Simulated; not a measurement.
## Li(100) / 4 layers CaO / Li(100) under bias

How much leaks through the barrier in Li(100) / 4 layers CaO / Li(100)?

Main program and level: unnamed code; plane-wave DFT, PBE+D3(BJ), PAW files; relaxation of a short slab with its lowest layers held, in the first sound run; inputs show where later runs differ.

## 1. Starting point

The cell holds 16 atoms: 8 Li, 4 O and 4 Ca. Cell: a = 3.510 Å, b = 3.510 Å, c = 37.324 Å, α = 90.0°, β = 90.0°, γ = 90.0°. It derives from CaO and Li. Vacuum lies along c.

## 2. Relaxation of a short slab

The distances at the junction aren't known in advance. A short slab of four layers a side finds them cheaply; its lowest layers are held. D3(BJ) dispersion is added in case the barrier binds weakly; it also acts between the metal's atoms, where it tends to overbind.

The input, input.yaml:

```yaml
crystal:
  lattice:
    - [3.51, 0.0, 0.0]
    - [0.0, 3.51, 0.0]
    - [0.0, 0.0, 37.3239783444]
  atoms:
    - { symbol: Li, position: [0.5, 0.5, 0.1607545676] }
    - { symbol: Li, position: [0.0, 0.0, 0.2077752786] }
    - { symbol: Li, position: [0.5, 0.5, 0.2547959897] }
    - { symbol: Li, position: [0.0, 0.0, 0.3018167007] }
    - { symbol: O, position: [0.0, 0.0, 0.3661151675] }
    - { symbol: Ca, position: [0.5, 0.5, 0.3661151675] }
    - { symbol: O, position: [0.5, 0.5, 0.4285792946] }
    - { symbol: Ca, position: [0.0, 0.0, 0.4285792946] }
    - { symbol: O, position: [0.0, 0.0, 0.4910434216] }
    - { symbol: Ca, position: [0.5, 0.5, 0.4910434216] }
    - { symbol: O, position: [0.5, 0.5, 0.5535075487] }
    - { symbol: Ca, position: [0.0, 0.0, 0.5535075487] }
    - { symbol: Li, position: [0.5, 0.5, 0.6178060155] }
    - { symbol: Li, position: [0.0, 0.0, 0.6648267265] }
    - { symbol: Li, position: [0.5, 0.5, 0.7118474376] }
    - { symbol: Li, position: [0.0, 0.0, 0.7588681486] }
kpoints:
  mp_grid: { grid: [7, 7, 1] }
hamiltonian:
  xc: pbe
  dispersion: d3bj
scf:
  occupations: { method: fermi_dirac, width: 0.1 }
relax:
  f_tol: 0.03
  max_steps: 80
  constraints: [{ sites: [0, 1] }]
output:
  write_potential: true
  write_density: true
  volumetric_format: npy
```

The run is started by

```sh
$ dft run input.yaml --threads 8 --pin off --max-ram 14336MiB --backend cpu --events-out ev --progress --plain --runs-dir out
```

Numbers of over 12 decimals in the logs are rounded to 6 here.

What it wrote:

```text
Warning: crystal.symmetry: narrowed to the stabiliser of the relax constraints — unitary ops 16 → 8; lowered at sites 0, 1, 14, 15 (the operations that carried what is held of a site onto what its image site leaves free; the constrained walk keeps no symmetry that its constraints do not admit)
Engine: dft, aarch64-unknown-linux-gnu
Pseudopotentials: kind: paw
Pseudopotential: Li, paw, valence charge 3, recommended cutoff 420 eV (normal), Li.paw
Pseudopotential: O, paw, valence charge 6, recommended cutoff 420 eV (normal), O.paw
Pseudopotential: Ca, paw, valence charge 10, recommended cutoff 420 eV (normal), Ca.paw
Functional definition: PBE
  parameter kappa = 0.804
  parameter beta = 0.066725
  exchange = pbe_x(kappa = kappa, mu = beta*pi^2/3)
  correlation = pbe_c(beta = beta)
Crystal: 16 atoms, lattice volume = 459.835 Å³
Basis set: ecut = 420 eV, 8953 PW (Γ), exchange–correlation on 48×48×500 points (8 copies of the dense FFT grid, shifted against one another)
Bands: 60, of which v1, the nominal top of the filled ones, is band 44 counted from 1 (43 counted from 0)
Symmetry: 8 space group operations
k-points: 10 of 49
Non-local potential: Li, projectors of the file, l = 0: 3, l = 1: 2, l = 2: 1
Non-local potential: O, projectors of the file, l = 0: 2, l = 1: 2, l = 2: 1
Non-local potential: Ca, projectors of the file, l = 0: 3, l = 1: 2, l = 2: 2
PAW form: soft (Blöchl's): semilocal exchange-correlation on the pseudo side does not see the compensation charge
PAW one-centre angular grid: Li, 110 points (default); XC on 64 Gauss nodes
PAW one-centre angular grid: O, 110 points (default); XC on 64 Gauss nodes
PAW one-centre angular grid: Ca, 110 points (default); XC on 64 Gauss nodes
Initial density: superposition of atomic densities (neutral atoms: chi_scale 0, normalization atom), corrected by the library's trained network
Initial wavefunctions: pseudopotential atomic-orbital guess
Functional: x = pbe(κ = 0.804, μ = 0.219515), c = pbe(β = 0.066725)
SCF iter   1: F=—  HF=-11189.873818 eV  |F-HF|=—  |Δ(HF+E_count)|=         —  Δρ=1.93e-3  dr2=1.37e0  ethr=1.77e-3  ⟨swp⟩=13.2  Hψ=3602  notcnv=0  defer=17
preconditioner: auto → LDOS  [metal: Δε(μ)=0.096 eV  Ē_g=5.621 eV  σ=0.100 eV  W_gap=0.23  n_scr=76 (ndim 8)  ℏωp=9.8 eV  f_vac=0.324  D(μ)=5.10/eV (n_scr^D=16)  β→1.0]
SCF iter   2: F=—  HF=-11189.827101 eV  |F-HF|=—  |Δ(HF+E_count)|=   4.67e-2  Δρ=2.09e-3  dr2=4.97e-2  ethr=1.56e-3  ⟨swp⟩=2.7  Hψ=743  notcnv=0  defer=29
SCF iter   3: F=—  HF=-11189.826549 eV  |F-HF|=—  |Δ(HF+E_count)|=   5.52e-4  Δρ=2.23e-3  dr2=2.45e-2  ethr=5.64e-5  ⟨swp⟩=2.1  Hψ=891  notcnv=0  defer=32
SCF iter   4: F=—  HF=-11189.821950 eV  |F-HF|=—  |Δ(HF+E_count)|=   4.60e-3  Δρ=5.66e-4  dr2=1.97e-3  ethr=2.79e-5  ⟨swp⟩=2.1  Hψ=886  notcnv=0  defer=22
SCF iter   5: F=—  HF=-11189.821575 eV  |F-HF|=—  |Δ(HF+E_count)|=   3.75e-4  Δρ=4.79e-4  dr2=1.11e-3  ethr=2.24e-6  ⟨swp⟩=2.0  Hψ=751  notcnv=0  defer=22
SCF iter   6: F=—  HF=-11189.821345 eV  |F-HF|=—  |Δ(HF+E_count)|=   2.30e-4  Δρ=7.18e-5  dr2=4.33e-5  ethr=1.26e-6  ⟨swp⟩=2.0  Hψ=734  notcnv=0  defer=22
SCF iter   7: F=-11189.821367 eV  HF=-11189.821368 eV  |F-HF|=9.42e-7  |Δ(HF+E_count)|=   2.32e-5  Δρ=3.63e-5  dr2=1.07e-5  ethr=2.56e-8  ⟨swp⟩=10.7  Hψ=4790  notcnv=0
SCF 1 converged in 7 iterations: F = -11189.821367 eV  dr2 = 1.07e-5
  greatest PAW one-centre occupation: 1.000 electrons in one spin orbital (limit 2), on the Li atom at site 15 (counted from 0), in its partial waves of l = 0
relax step   1: F+E_penalty+E_count = -11189.82136697 eV  Δ(F+E_penalty+E_count) = +0.000e0 eV  max|allowed force component| = 4.899e-1 eV/Å  Δτ_max = 0.0000 Å  (7 SCF iters, dr2 threshold 2.25e-5 eV, accepted)
Initial density: handed on by an earlier stage of this run
Initial wavefunctions: those handed on with the density
iter 1 solved again at ethr=9.40e-4 eV; its pass at ethr=3.10e-3 eV (dr2=8.27e-1 eV) is discarded
SCF iter   1: F=—  HF=-11189.984337 eV  |F-HF|=—  |Δ(HF+E_count)|=         —  Δρ=3.31e-3  dr2=8.42e-1  ethr=9.40e-4  ⟨swp⟩=1.3  Hψ=2420  notcnv=0  defer=24
preconditioner: auto → LDOS  [metal: Δε(μ)=0.055 eV  Ē_g=5.789 eV  σ=0.100 eV  W_gap=0.14  n_scr=76 (ndim 8)  ℏωp=9.8 eV  f_vac=0.324  D(μ)=5.22/eV (n_scr^D=16)  β→1.0]
SCF iter   2: F=—  HF=-11189.945052 eV  |F-HF|=—  |Δ(HF+E_count)|=   3.93e-2  Δρ=1.64e-3  dr2=4.46e-2  ethr=9.40e-4  ⟨swp⟩=3.1  Hψ=694  notcnv=0  defer=24
SCF iter   3: F=—  HF=-11189.944287 eV  |F-HF|=—  |Δ(HF+E_count)|=   7.65e-4  Δρ=1.55e-3  dr2=3.14e-2  ethr=5.07e-5  ⟨swp⟩=2.9  Hψ=1116  notcnv=0  defer=26
SCF iter   4: F=—  HF=-11189.937181 eV  |F-HF|=—  |Δ(HF+E_count)|=   7.11e-3  Δρ=4.23e-4  dr2=3.23e-3  ethr=3.57e-5  ⟨swp⟩=2.1  Hψ=905  notcnv=0  defer=28
SCF iter   5: F=—  HF=-11189.936229 eV  |F-HF|=—  |Δ(HF+E_count)|=   9.52e-4  Δρ=3.38e-4  dr2=6.41e-4  ethr=3.68e-6  ⟨swp⟩=2.3  Hψ=820  notcnv=0  defer=28
SCF iter   6: F=—  HF=-11189.936145 eV  |F-HF|=—  |Δ(HF+E_count)|=   8.46e-5  Δρ=1.19e-4  dr2=8.67e-5  ethr=7.28e-7  ⟨swp⟩=2.0  Hψ=746  notcnv=0  defer=28
SCF iter   7: F=—  HF=-11189.936139 eV  |F-HF|=—  |Δ(HF+E_count)|=   6.01e-6  Δρ=4.61e-5  dr2=1.55e-5  ethr=1.70e-8  ⟨swp⟩=11.3  Hψ=4752  notcnv=0
SCF iter   8: F=-11189.936140 eV  HF=-11189.936140 eV  |F-HF|=3.63e-7  |Δ(HF+E_count)|=   8.18e-7  Δρ=1.73e-5  dr2=2.46e-6  ethr=1.70e-8  ⟨swp⟩=10.0  Hψ=4478  notcnv=0
SCF 2 converged in 8 iterations: F = -11189.936140 eV  dr2 = 2.46e-6
  greatest PAW one-centre occupation: 1.000 electrons in one spin orbital (limit 2), on the Li atom at site 0 (counted from 0), in its partial waves of l = 0
relax step   2: F+E_penalty+E_count = -11189.93613996 eV  Δ(F+E_penalty+E_count) = -1.148e-1 eV  max|allowed force component| = 8.193e-1 eV/Å  Δτ_max = 0.1925 Å  (8 SCF iters, dr2 threshold 1.50e-5 eV, accepted)
iter 1 solved again at ethr=3.82e-4 eV; its pass at ethr=3.10e-3 eV (dr2=3.36e-1 eV) is discarded
SCF iter   1: F=—  HF=-11190.229830 eV  |F-HF|=—  |Δ(HF+E_count)|=         —  Δρ=4.24e-3  dr2=3.41e-1  ethr=3.82e-4  ⟨swp⟩=1.0  Hψ=2169  notcnv=0  defer=24
preconditioner: auto → LDOS  [metal: Δε(μ)=0.097 eV  Ē_g=5.855 eV  σ=0.100 eV  W_gap=0.24  n_scr=76 (ndim 8)  ℏωp=9.8 eV  f_vac=0.326  D(μ)=5.16/eV (n_scr^D=16)  β→1.0]
SCF iter   2: F=—  HF=-11190.220497 eV  |F-HF|=—  |Δ(HF+E_count)|=   9.33e-3  Δρ=6.29e-3  dr2=3.29e-1  ethr=3.82e-4  ⟨swp⟩=5.8  Hψ=1691  notcnv=0  defer=28
SCF iter   3: F=—  HF=-11190.148229 eV  |F-HF|=—  |Δ(HF+E_count)|=   7.23e-2  Δρ=1.85e-3  dr2=1.88e-2  ethr=3.74e-4  ⟨swp⟩=3.9  Hψ=1200  notcnv=0  defer=24
[...]
relax step   7: F+E_penalty+E_count = -11190.25433957 eV  Δ(F+E_penalty+E_count) = -1.717e-2 eV  max|allowed force component| = 3.373e-2 eV/Å  Δτ_max = 0.1972 Å  (8 SCF iters, dr2 threshold 2.04e-6 eV, accepted)
relax step   8: F+E_penalty+E_count = -11190.27079757 eV  Δ(F+E_penalty+E_count) = -1.646e-2 eV  max|allowed force component| = 3.713e-2 eV/Å  Δτ_max = 0.1968 Å  (11 SCF iters, accepted)
relax step   9: F+E_penalty+E_count = -11190.28932272 eV  Δ(F+E_penalty+E_count) = -1.853e-2 eV  max|allowed force component| = 2.842e-2 eV/Å  Δτ_max = 0.1965 Å  (11 SCF iters, accepted)
relax step  10: F+E_penalty+E_count = -11190.30907092 eV  Δ(F+E_penalty+E_count) = -1.975e-2 eV  max|allowed force component| = 1.462e-1 eV/Å  Δτ_max = 0.1937 Å  (11 SCF iters, accepted)
relax step  11: F+E_penalty+E_count = -11190.30743200 eV  Δ(F+E_penalty+E_count) = +1.639e-3 eV  max|allowed force component| = 1.984e-1 eV/Å  Δτ_max = 0.1957 Å  (7 SCF iters, dr2 threshold 1.25e-5 eV, rejected (line search))
relax step  12: F+E_penalty+E_count = -11190.31996480 eV  Δ(F+E_penalty+E_count) = -1.089e-2 eV  max|allowed force component| = 3.303e-2 eV/Å  Δτ_max = 0.0932 Å  (10 SCF iters, accepted)
relax step  13: F+E_penalty+E_count = -11190.33050203 eV  Δ(F+E_penalty+E_count) = -1.054e-2 eV  max|allowed force component| = 4.373e-2 eV/Å  Δτ_max = 0.0968 Å  (11 SCF iters, accepted)
relax step  14: F+E_penalty+E_count = -11190.34377054 eV  Δ(F+E_penalty+E_count) = -1.327e-2 eV  max|allowed force component| = 4.197e-2 eV/Å  Δτ_max = 0.1459 Å  (11 SCF iters, accepted)
relax step  15: F+E_penalty+E_count = -11190.35341679 eV  Δ(F+E_penalty+E_count) = -9.646e-3 eV  max|allowed force component| = 4.276e-2 eV/Å  Δτ_max = 0.1946 Å  (10 SCF iters, dr2 threshold 1.62e-6 eV, accepted)
relax step  16: F+E_penalty+E_count = -11190.35432484 eV  Δ(F+E_penalty+E_count) = -9.080e-4 eV  max|allowed force component| = 3.041e-2 eV/Å  Δτ_max = 0.0747 Å  (8 SCF iters, dr2 threshold 1.68e-6 eV, accepted)
SCF iter   1: F=—  HF=-11190.354983 eV  |F-HF|=—  |Δ(HF+E_count)|=         —  Δρ=1.90e-4  dr2=4.20e-3  ethr=4.35e-5  ⟨swp⟩=2.0  Hψ=930  notcnv=0  defer=22
preconditioner: auto → LDOS  [metal: Δε(μ)=0.138 eV  Ē_g=6.063 eV  σ=0.100 eV  W_gap=0.32  n_scr=76 (ndim 8)  ℏωp=9.8 eV  f_vac=0.380  D(μ)=4.67/eV (n_scr^D=16)  β→1.0]
SCF iter   2: F=—  HF=-11190.354833 eV  |F-HF|=—  |Δ(HF+E_count)|=   1.50e-4  Δρ=1.21e-4  dr2=1.64e-4  ethr=4.77e-6  ⟨swp⟩=1.0  Hψ=690  notcnv=0  defer=22
SCF iter   3: F=—  HF=-11190.354855 eV  |F-HF|=—  |Δ(HF+E_count)|=   2.23e-5  Δρ=1.66e-4  dr2=1.17e-4  ethr=1.87e-7  ⟨swp⟩=2.0  Hψ=779  notcnv=0  defer=22
SCF iter   4: F=—  HF=-11190.354830 eV  |F-HF|=—  |Δ(HF+E_count)|=   2.59e-5  Δρ=2.80e-5  dr2=6.14e-6  ethr=1.32e-7  ⟨swp⟩=2.0  Hψ=741  notcnv=0  defer=22
SCF iter   5: F=—  HF=-11190.354536 eV  |F-HF|=—  |Δ(HF+E_count)|=   2.93e-4  Δρ=1.47e-5  dr2=8.73e-7  ethr=6.98e-9  ⟨swp⟩=2.0  Hψ=969  notcnv=0  defer=22
SCF iter   6: F=—  HF=-11190.354537 eV  |F-HF|=—  |Δ(HF+E_count)|=   9.85e-8  Δρ=7.48e-6  dr2=2.23e-7  ethr=9.91e-10  ⟨swp⟩=2.0  Hψ=781  notcnv=0  defer=22
SCF iter   7: F=-11190.354537 eV  HF=-11190.354537 eV  |F-HF|=6.10e-9  |Δ(HF+E_count)|=   1.48e-7  Δρ=2.12e-6  dr2=4.22e-8  ethr=1.14e-10  ⟨swp⟩=9.1  Hψ=3468  notcnv=0
SCF 17 converged in 7 iterations: F = -11190.354537 eV  dr2 = 4.22e-8
  greatest PAW one-centre occupation: 1.000 electrons in one spin orbital (limit 2), on the Li atom at site 3 (counted from 0), in its partial waves of l = 0
relax step  17: F+E_penalty+E_count = -11190.35453671 eV  Δ(F+E_penalty+E_count) = -2.119e-4 eV  max|allowed force component| = 1.035e-2 eV/Å  Δτ_max = 0.0137 Å  (7 SCF iters, accepted)
NSCF: frozen V_eff on 10 k-points
the band table was solved once a step of the walk had ended and its energy, with any forces and stress, was formed, with the checks that follow a solve (3346 applications of the Hamiltonian). They found nothing against the state; the energy, forces and stress were not computed again (output.eigenvalues in the input reference)
WARN: The output density's exchange-correlation potential varies sharply where the density is thin. Do not read a vacuum level from v_tot or v_xc, or from such a field of the output density. On a cell that repeats whose density bears no net charge and no dipole along the vacuum's axis use v_es (v_loc + v_h of the components); under efield.dipole_correction with no amplitude use v_es + v_field, which holds any externa [...]
SCF converged after 7 iterations
Free energy (F): -11190.354537 eV
Harris-Foulkes:  -11190.354537 eV  (|F-HF|=6.10e-9)
Internal energy: -11190.193803 eV  (E = F + TS)
E sigma→0 (E₀):  -11190.274170 eV
Entropy (-TS):   -0.160734 eV (-10.046 meV/atom)
Fermi energy:    1.912495 eV
--- Per-component energies (eV) ---
  E_band       = -1691.457272
  E_kinetic    = 1989.466450
  E_local      = -122612.531866  (includes V_loc(G=0)·N_el)
  E_nonlocal   = 179.746527
  E_hartree    = 60213.431760
  E_xc         = -931.783031
  E_vxc        = -1174.441354  (∫ρ·V_xc dr)
  E_paw        = -4232.696932  (= ΣΔE_a)
  E_vpaw       = -500.595491  (= ΣTr[D̂ρ^β])
  E_aug_tail   = 0.009754  (compensation charges beyond the density's cutoff)
  E_ewald      = 54207.359526
  E_disp       = -3.195992  (pairwise vdW)
  E_smearing   = -0.160734  (= −TS)
  E_closure    = -0.000000  (closes the sum)
  Σ components = -11190.354537   (vs F -11190.354537, Δ=0.00e0)
--- Forces (eV/Å), atoms counted from 1 ---
  atom   1  Li     0.00000000     0.00000000     0.06220416
  atom   2  Li     0.00000000     0.00000000    -0.06677627
  atom   3  Li    -0.00000000     0.00000000     0.00237883
  atom   4  Li     0.00000000     0.00000000     0.01034711
  atom   5  O      0.00000000     0.00000000    -0.00619023
  atom   6  Ca     0.00000000     0.00000000     0.00765815
  atom   7  O      0.00000000     0.00000000    -0.00395884
  atom   8  Ca    -0.00000000     0.00000000     0.00071927
  atom   9  O     -0.00000000     0.00000000    -0.00030895
  atom  10  Ca     0.00000000     0.00000000    -0.00054316
  atom  11  O      0.00000000     0.00000000    -0.00175289
  atom  12  Ca     0.00000000     0.00000000     0.00157192
  atom  13  Li     0.00000000     0.00000000    -0.00253961
  atom  14  Li    -0.00000000     0.00000000    -0.00039195
  atom  15  Li     0.00000000     0.00000000    -0.00074512
  atom  16  Li     0.00000000     0.00000000    -0.00173429
  max |Σ_I F_I| component: 6.19e-5 eV/Å
--- Band table (eV; the first three rows and the last of 10) ---
  k-point 0: bands = [... 40 lower, -1.2496, -1.1995, -0.0172, 0.0382, 1.7371, 1.7925, 2.4784, 3.0273, ... 12 higher]
  k-point 1: bands = [... 40 lower, -1.0612, -1.0381, 0.1806, 0.2161, 1.9419, 1.9806, 2.9632, 3.4577, ... 12 higher]
  k-point 2: bands = [... 40 lower, -0.5298, -0.5202, 0.7138, 0.7300, 2.4052, 2.4236, 3.1988, 3.2061, ... 12 higher]
  k-point 9: bands = [... 40 lower, 1.7181, 1.7458, 2.1943, 2.2936, 2.7247, 2.9351, 2.9528, 3.4156, ... 12 higher]
--- Relaxed structure (17 steps of the walk, 16 accepted, 0 SCFs on fresh bases) ---
  F+E_penalty+E_count = -11190.35453671 eV   max|allowed force component| = 1.035e-2 eV/Å
  atoms:
    - { symbol: Li, position: [0.5, 0.5, 0.1607545676] }
    - { symbol: Li, position: [0.0, 0.0, 0.2077752786] }
    - { symbol: Li, position: [0.5, 0.5, 0.243813] }
    - { symbol: Li, position: [0, 0.0, 0.288150] }
    - { symbol: O, position: [0, 0.0, 0.339221] }
    - { symbol: Ca, position: [0.5, 0.5, 0.338717] }
    - { symbol: O, position: [0.5, 0.5, 0.401186] }
    - { symbol: Ca, position: [0, 0.0, 0.401480] }
    - { symbol: O, position: [0, 0.0, 0.464805] }
    - { symbol: Ca, position: [0.5, 0.5, 0.464493] }
    - { symbol: O, position: [0.5, 0.5, 0.526774] }
    - { symbol: Ca, position: [0, 0.0, 0.527228] }
    - { symbol: Li, position: [0.5, 0.5, 0.577830] }
    - { symbol: Li, position: [0, 0.0, 0.622245] }
    - { symbol: Li, position: [0.5, 0.5, 0.658857] }
    - { symbol: Li, position: [0, 0.0, 0.703867] }
```

It took 76 s on 8 threads of Arm Neoverse V1, shared host; peak memory 1.4 GiB.

Relaxation path:

```csv
step,energy less that of the first step (eV),largest force component (eV/Å)
1,0.0000,0.4899
2,-0.1148,0.8193
3,-0.3231,0.1421
4,-0.3663,0.0788
5,-0.3943,0.0668
6,-0.4158,0.0549
7,-0.4330,0.0337
8,-0.4494,0.0371
9,-0.4680,0.0284
10,-0.4877,0.1462
11,-0.4861,0.1984
12,-0.4986,0.0330
13,-0.5091,0.0437
14,-0.5224,0.0420
15,-0.5320,0.0428
16,-0.5330,0.0304
17,-0.5332,0.0103
```

Relaxation step 11 was tried and not accepted.

The atoms that moved most (Å):

```csv
atom,dx,dy,dz,length
Li16,0.000,0.000,-2.053,2.053
Li15,0.000,0.000,-1.978,1.978
Li14,0.000,0.000,-1.589,1.589
Li13,0.000,0.000,-1.492,1.492
Ca6,0.000,0.000,-1.023,1.023
O7,0.000,0.000,-1.022,1.022
Ca8,0.000,0.000,-1.011,1.011
O5,0.000,0.000,-1.004,1.004
```

This step gave:

| Property | Result |
| --- | --- |
| free energy | -11190.3545 eV |
| energy at zero smearing | -11190.2742 eV |
| Fermi energy | 1.912 eV |

One spacing between layers goes from 1.75 Å at the start to 1.35 Å. The largest force component on a free atom ends at 0.010 eV/Å, under the tolerance of 0.03, after 17 steps.

(Continued in part 2 of 2.)

[Logs are printed without paths, hosts, clocks, repeated set-up lines and the standing remarks that a program may print on its own settings, such as how far it seeks lower states.]

[Hosts, paths, dates, database ids (printed as entryN), source tags and the programs' standing remarks are cut or masked in the printed files.]
